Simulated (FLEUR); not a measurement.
# Anisotropy of 1 ML Fe on Pt(111), 3 substrate layers with FLEUR

One state of 1 ML Fe on Pt(111), 3 substrate layers is converged without symmetry. Force theorems then give its anisotropy.

Main program and level: FLEUR MaX-R8.1; PBE; all-electron FLAPW film, Dirac cores, scalar-relativistic bands.

This is a report of a sequence of runs, with most program output left out.

## 1. Set-up

The cell holds 4 atoms: 3 Pt and 1 Fe. Its edges and angles: a = 2.773 Å, b = 2.773 Å, c = 20.611 Å, α = 90.0°, β = 90.0°, γ = 120.0°. Pseudomorphic film, hard-sphere layer spacings, unrelaxed. Vacuum lies along c.

Coordinates:

```xyz
4
Lattice="2.7731 0.0000 0.0000 -1.3865 2.4016 0.0000 0.0000 0.0000 20.6106" Properties=species:S:1:pos:R:3
Pt    0.0000    0.0000    7.0000
Pt    1.3866    0.8005    9.2642
Pt    0.0000    1.6011   11.5284
Fe    0.0000    0.0000   13.6106
```

## 2. Self-consistent state

The force theorems are single passes in this state's potential, so it has to be converged first.

No symmetry is used, so that later steps may turn the spins freely; k and −k are joined. FLEUR takes the sheet as a true film: the images along c are dropped, heights are typed in bohr, and the vacuum on both sides is semi-infinite. inpgen writes inp.xml from crystal.txt; cutoffs, mixing, functional, smearing and local orbitals are then set in the file. The k list scf (kpts.xml, not shown) is a Γ-centred 10×10×1 mesh; where the ranks do not divide the number of points, some are split in two of half the weight.

inp.xml reads:

```
<?xml version="1.0" encoding="UTF-8" standalone="no"?>
<fleurInput fleurInputVersion="0.39">
   <comment>
      FePt3
   </comment>
   <calculationSetup>
      <cutoffs Kmax="3.6" Gmax="10.8" GmaxXC="10.8" numbands="0"/>
      <scfLoop itmax="150" minDistance="0.00002" maxIterBroyd="15" imix="Anderson" alpha="0.03" precondParam="0.0" spinf="2.0" sdNocoIR="T"/>
      <coreElectrons ctail="F" frcor="F" kcrel="0" coretail_lmax="0"/>
      <xcFunctional name="pbe" relativisticCorrections="F"/>
      <magnetism jspins="2" l_noco="F" l_ss="F">
         <qss>0.0 0.0 0.0</qss>
         <mtNocoParams l_mperp="F" l_mtNocoPot="F" l_relaxSQA="F" mag_mixing_scheme="0" mix_RelaxWeightOffD="1.0" l_constrained="F" mix_constr="1.0"/>
         <sourceFreeMag l_sourceFree="F" l_scaleMag="F" mag_scale="1.0"/>
      </magnetism>
      <soc l_soc="F" theta="0.0" phi="0.0" spav="F"/>
      <expertModes spex="0" secvar="F"/>
      <geometryOptimization l_f="F" forcealpha="1.0" forcemix="BFGS" epsdisp="0.00001" epsforce="0.00001"/>
      <ldaU l_linMix="F" mixParam="0.05" spinf="1.0"/>
   </calculationSetup>
   <cell>
      <bzIntegration valenceElectrons="64.0" mode="hist" fermiSmearingEnergy="0.00183747">
         <kPointListSelection listName="scf"/>
         <xi:include xmlns:xi="http://www.w3.org/2001/XInclude" href="kpts.xml"> </xi:include>
      </bzIntegration>
      <xi:include xmlns:xi="http://www.w3.org/2001/XInclude" href="sym.xml"> </xi:include>
      <filmLattice scale="1.0" dVac="18.01" dTilda="20.51">
         <bravaisMatrixFilm>
            <row-1>    5.2403994645954279     0.0000000119619664</row-1>
            <row-2>   -2.6201997426439645     4.5383190563311446</row-2>
         </bravaisMatrixFilm>
         <vacuumEnergyParameters vacuum="1" spinUp="-.25" spinDown="-.25"/>
         <vacuumEnergyParameters vacuum="2" spinUp="-.25" spinDown="-.25"/>
      </filmLattice>
   </cell>
   <atomSpecies>
      <species name="Platinum (Pt)" element="Pt" atomicNumber="78">
         <mtSphere radius="2.36" gridPoints="781" logIncrement="0.017"/>
         <atomicCutoffs lmax="8" lnonsphr="6"/>
         <electronConfig flipSpins="F">
            <coreConfig>(1s1/2) (2s1/2) (2p1/2) (2p3/2) (3s1/2) (3p1/2) (3p3/2) (4s1/2) (3d3/2) (3d5/2) (4p1/2) (4p3/2) (5s1/2) (4d3/2) (4d5/2) (4f5/2) (4f7/2)</coreConfig>
            <valenceConfig>(5p1/2) (5p3/2) (6s1/2) (5d3/2) (5d5/2)</valenceConfig>
            <stateOccupation state="(6s1/2)" spinUp="0.500000" spinDown="0.500000"/>
            <stateOccupation state="(5d3/2)" spinUp="1.800000" spinDown="1.800000"/>
            <stateOccupation state="(5d5/2)" spinUp="2.700000" spinDown="2.700000"/>
         </electronConfig>
         <energyParameters s="6" p="6" d="5" f="5"/>
         <lo type="SCLO" l="1" n="5" eDeriv="0"/>
      </species>
      <species name="Iron (Fe) 2.800" element="Fe" atomicNumber="26">
         <mtSphere radius="2.36" gridPoints="781" logIncrement="0.016"/>
         <atomicCutoffs lmax="8" lnonsphr="6"/>
         <electronConfig flipSpins="F">
            <coreConfig>(1s1/2) (2s1/2) (2p1/2) (2p3/2)</coreConfig>
            <valenceConfig>(3s1/2) (3p1/2) (3p3/2) (4s1/2) (3d3/2) (3d5/2)</valenceConfig>
            <stateOccupation state="(3d3/2)" spinUp="1.4" spinDown="1.0"/>
            <stateOccupation state="(3d5/2)" spinUp="3.0" spinDown="0.6"/>
         </electronConfig>
         <energyParameters s="4" p="4" d="3" f="4"/>
         <lo type="SCLO" l="0" n="3" eDeriv="0"/>
         <lo type="SCLO" l="1" n="3" eDeriv="0"/>
      </species>
   </atomSpecies>
   <atomGroups>
      <atomGroup species="Platinum (Pt)">
         <filmPos label="                   1">.0000000000 .0000000000 -6.2461221173</filmPos>
         <force calculate="T" relaxXYZ="TTT"/>
         <nocoParams  alpha="0.0" beta="0.0"/>
      </atomGroup>
      <atomGroup species="Platinum (Pt)">
         <filmPos label="                   2">-1.000/3.000 1.000/3.000 -1.9674024688</filmPos>
         <force calculate="T" relaxXYZ="TTT"/>
         <nocoParams  alpha="0.0" beta="0.0"/>
      </atomGroup>
      <atomGroup species="Platinum (Pt)">
         <filmPos label="                   3">1.000/3.000 -1.000/3.000 2.3113171798</filmPos>
         <force calculate="T" relaxXYZ="TTT"/>
         <nocoParams  alpha="0.0" beta="0.0"/>
      </atomGroup>
      <atomGroup species="Iron (Fe) 2.800">
         <filmPos label="                   4">.0000000000 .0000000000 6.2461221173</filmPos>
         <force calculate="T" relaxXYZ="TTT"/>
         <nocoParams  alpha="0.0" beta="0.0"/>
      </atomGroup>
   </atomGroups>
   <output dos="F" band="F" slice="F">
      <bandDOS minEnergy="-.5*Htr" maxEnergy="0.5*Htr" sigma="0.015" storeEVData="T"/>
      <plotting iplot="0" polar="F">
         <plot TwoD="T" vec1="  1.0  0.0  0.0" vec2="  0.0  1.0  0.0" vec3="  0.0  0.0  1.0" zero="  0.0  0.0 -0.5" file="plot"/>
      </plotting>
      <moessbauerParams electricFieldGradient="F" isomerShift="F" coreHyperfine="F" valenceHyperfine="F"/>
   </output>
</fleurInput>
```

crystal.txt reads:

```
FePt3
&input film=T cartesian=F /
2.77309997273  0.00000000633  0.00000000000
-1.38654999184  2.40157502045  0.00000000000
0.00000000000  0.00000000000  1.00000000000
1.8897261246
1.0 1.0 1.0

4
78 0.00000000000  0.00000000000  -6.24612211730
78 0.66666666667  0.33333333333  -1.96740246875
78 0.33333333333  0.66666666667  2.31131717980
26 0.00000000000  0.00000000000  6.24612211730 : 2.800

&kpt div1=10 div2=10 div3=1 gamma=T /
```

On the command line:

```bash
$ OMP_NUM_THREADS=1 inpgen -f crystal.txt -nosym -noco > inpgen.log  # inp.xml is then edited as shown
$ OMP_NUM_THREADS=1 mpirun -n 4 fleur_MPI > fleur.log
```

Elapsed: 5.7 min, on 4 MPI ranks of Arm Neoverse V1, shared host; peak memory 0.87 GiB; 23 min of CPU time.

Spin moment in the muffin-tin sphere by atom:

```csv
atom,spin moment in the muffin-tin sphere (μB)
Pt1,-0.06
Pt2,-0.06
Pt3,0.27
Fe4,3.03
```

Read from the output:

```
free energy                                                       : -1540516.2534 eV
program's band gap on this mesh (in a metal only a level spacing) : 2.28e-8 eV
magnetization                                                     : 3.155 μB
final state                                                       : ferromagnetic, with opposed induced moments
```

After 65 cycles the largest moment stands at 3.03 μB.

## 3. Anisotropy by the force theorem, rung 1

Anisotropy is a small difference, so it is taken from sums over occupied states at a frozen potential, where most errors cancel.

One pass with spin–orbit coupling for each direction, from the saved density. The k list mae (kpts.xml, not shown) is a Γ-centred 17×17×1 mesh.

Edit inp.xml of step 2 so:

```diff
@@ -6,4 +6,4 @@
    <calculationSetup>
-      <cutoffs Kmax="3.6" Gmax="10.8" GmaxXC="10.8" numbands="0"/>
-      <scfLoop itmax="150" minDistance="0.00002" maxIterBroyd="15" imix="Anderson" alpha="0.03" precondParam="0.0" spinf="2.0" sdNocoIR="T"/>
+      <cutoffs Kmax="3.6" Gmax="10.8" GmaxXC="10.8" numbands="128"/>
+      <scfLoop itmax="1" minDistance="0.00002" maxIterBroyd="15" imix="Anderson" alpha="0.03" precondParam="0.0" spinf="2.0" sdNocoIR="T"/>
       <coreElectrons ctail="F" frcor="F" kcrel="0" coretail_lmax="0"/>
@@ -15,3 +15,3 @@
       </magnetism>
-      <soc l_soc="F" theta="0.0" phi="0.0" spav="F"/>
+      <soc l_soc="T" theta="0.0" phi="0.0" spav="F"/>
       <expertModes spex="0" secvar="F"/>
@@ -22,3 +22,3 @@
       <bzIntegration valenceElectrons="64.0" mode="hist" fermiSmearingEnergy="0.00183747">
-         <kPointListSelection listName="scf"/>
+         <kPointListSelection listName="mae"/>
          <xi:include xmlns:xi="http://www.w3.org/2001/XInclude" href="kpts.xml"> </xi:include>
@@ -92,2 +92,5 @@
    </output>
+   <forceTheorem>
+      <MAE theta="0.0 1.5707963 1.5707963" phi="0.0 0.0 1.5707963"/>
+   </forceTheorem>
 </fleurInput>
```

On the command line:

```bash
$ OMP_NUM_THREADS=1 mpirun -n 4 fleur_MPI -warn_only > fleur.log
```

The job ended after 1.9 min (4 MPI ranks; peak memory 1.4 GiB; 7.8 min of CPU time).

Anisotropy energies, by row:

```csv
axis,x,y,z,band energy less the first axis' (meV a cell)
z,0,0,1,0
x,1,0,0,-0.6503
y,0,1,0,-0.65
```

Shape anisotropy is not in these numbers.

## 4. Anisotropy by the force theorem, rung 2

A second rung shows how far the first can be trusted.

The k list mae (kpts.xml, not shown) is a Γ-centred 27×27×1 mesh.

inp.xml is that of step 3.

It took 4.7 min on 4 MPI ranks; peak memory 2.9 GiB; 19 min of CPU time.

Anisotropy energies, by row:

```csv
axis,x,y,z,band energy less the first axis' (meV a cell)
z,0,0,1,0
x,1,0,0,-0.3089
y,0,1,0,-0.3108
```

## 5. Spin–orbit coupling, moments along z

Spin–orbit coupling ties the spins to the lattice and lets orbital moments form.

A new self-consistent run of the start ferro +, with the moments along z. The k list default-1 (kpts.xml, not shown) is a Γ-centred 27×27×1 mesh.

Edit inp.xml of step 2 so:

```diff
@@ -6,12 +6,8 @@
    <calculationSetup>
-      <cutoffs Kmax="3.6" Gmax="10.8" GmaxXC="10.8" numbands="0"/>
+      <cutoffs Kmax="3.6" Gmax="10.8" GmaxXC="10.8" numbands="144"/>
       <scfLoop itmax="150" minDistance="0.00002" maxIterBroyd="15" imix="Anderson" alpha="0.03" precondParam="0.0" spinf="2.0" sdNocoIR="T"/>
-      <coreElectrons ctail="F" frcor="F" kcrel="0" coretail_lmax="0"/>
+      <coreElectrons ctail="T" frcor="F" kcrel="0" coretail_lmax="0"/>
       <xcFunctional name="pbe" relativisticCorrections="F"/>
-      <magnetism jspins="2" l_noco="F" l_ss="F">
-         <qss>0.0 0.0 0.0</qss>
-         <mtNocoParams l_mperp="F" l_mtNocoPot="F" l_relaxSQA="F" mag_mixing_scheme="0" mix_RelaxWeightOffD="1.0" l_constrained="F" mix_constr="1.0"/>
-         <sourceFreeMag l_sourceFree="F" l_scaleMag="F" mag_scale="1.0"/>
-      </magnetism>
-      <soc l_soc="F" theta="0.0" phi="0.0" spav="F"/>
+      <magnetism jspins="2"/>
+      <soc l_soc="T" theta="0.0" phi="0.0" spav="F"/>
       <expertModes spex="0" secvar="F"/>
@@ -22,3 +18,3 @@
       <bzIntegration valenceElectrons="64.0" mode="hist" fermiSmearingEnergy="0.00183747">
-         <kPointListSelection listName="scf"/>
+         <kPointListSelection listName="default-1"/>
          <xi:include xmlns:xi="http://www.w3.org/2001/XInclude" href="kpts.xml"> </xi:include>
@@ -67,3 +63,2 @@
          <force calculate="T" relaxXYZ="TTT"/>
-         <nocoParams  alpha="0.0" beta="0.0"/>
       </atomGroup>
@@ -72,3 +67,2 @@
          <force calculate="T" relaxXYZ="TTT"/>
-         <nocoParams  alpha="0.0" beta="0.0"/>
       </atomGroup>
@@ -77,3 +71,2 @@
          <force calculate="T" relaxXYZ="TTT"/>
-         <nocoParams  alpha="0.0" beta="0.0"/>
       </atomGroup>
@@ -82,3 +75,2 @@
          <force calculate="T" relaxXYZ="TTT"/>
-         <nocoParams  alpha="0.0" beta="0.0"/>
       </atomGroup>
```

Edit crystal.txt of step 2 so:

```diff
@@ -14,2 +14,3 @@
 
-&kpt div1=10 div2=10 div3=1 gamma=T /
+&soc 0.0000000 0.0000000 /
+&kpt div1=27 div2=27 div3=1 gamma=T /
```

On the command line:

```bash
$ OMP_NUM_THREADS=1 inpgen -f crystal.txt > inpgen.log  # inp.xml is then edited as shown
$ OMP_NUM_THREADS=1 mpirun -n 4 fleur_MPI > fleur.log
```

Elapsed: 49 min, on 4 MPI ranks; peak memory 1.4 GiB; 3.3 h of CPU time.

Spin moment in the muffin-tin sphere by atom:

```csv
atom,spin moment in the muffin-tin sphere (μB)
Pt1,-0.09
Pt2,-0.08
Pt3,0.21
Fe4,3.01
```

This step gave:

- free energy: -1540519.9643 eV
- program's band gap on this mesh (in a metal only a level spacing): 5.74e-4 eV
- magnetization: 3.029 μB
- final state: ferromagnetic, with opposed induced moments
- orbital moment along the spin: 0.08957 μB

Orbital moment in the sphere, along the spin axis by atom:

```csv
atom,"orbital moment in the sphere, along the spin axis (μB)"
Pt1,-0.0220
Pt2,-0.0204
Pt3,0.0377
Fe4,0.0896
```

## 6. Results

```
reference state                                                             : ferromagnetic, with opposed induced moments
largest sphere moment                                                       : 3.03 μB
easy direction of those tried                                               : not resolved
energy along x less z, force theorem                                        : -0.309 meV a primitive cell
orbital moment on the atom of largest spin, along its spin (spin–orbit run) : 0.0896 μB
```

The lowest directions differ by less than these runs resolve; shape anisotropy is not included. The difference for the second direction goes from -0.65 meV (mesh 17×17×1, 128 states, 7.8 min of CPU time) to -0.31 meV (mesh 27×27×1, 128 states, 19 min), so it is not converged. The orbital moment is parallel to the spin. The state was typed, and no other order was converged beside it, so it need not be the ground state. A substrate of 3 unrelaxed layers is a model; thickness and relaxation can move these numbers.

[Logs and program files are shortened in this print: banners, set-up blocks, solver, clock and traceback lines can be left out without a mark of their own.]

[Logs are printed without paths, hosts, clocks, repeated set-up lines and the standing remarks that a program may print on its own settings, such as how far it seeks lower states.]

[Hosts, paths, dates, database ids (printed as entryN), source tags and the programs' standing remarks are cut or masked in the printed files.]

[Where a cell is said to come from a database of computed structures, the database is the Materials Project.]
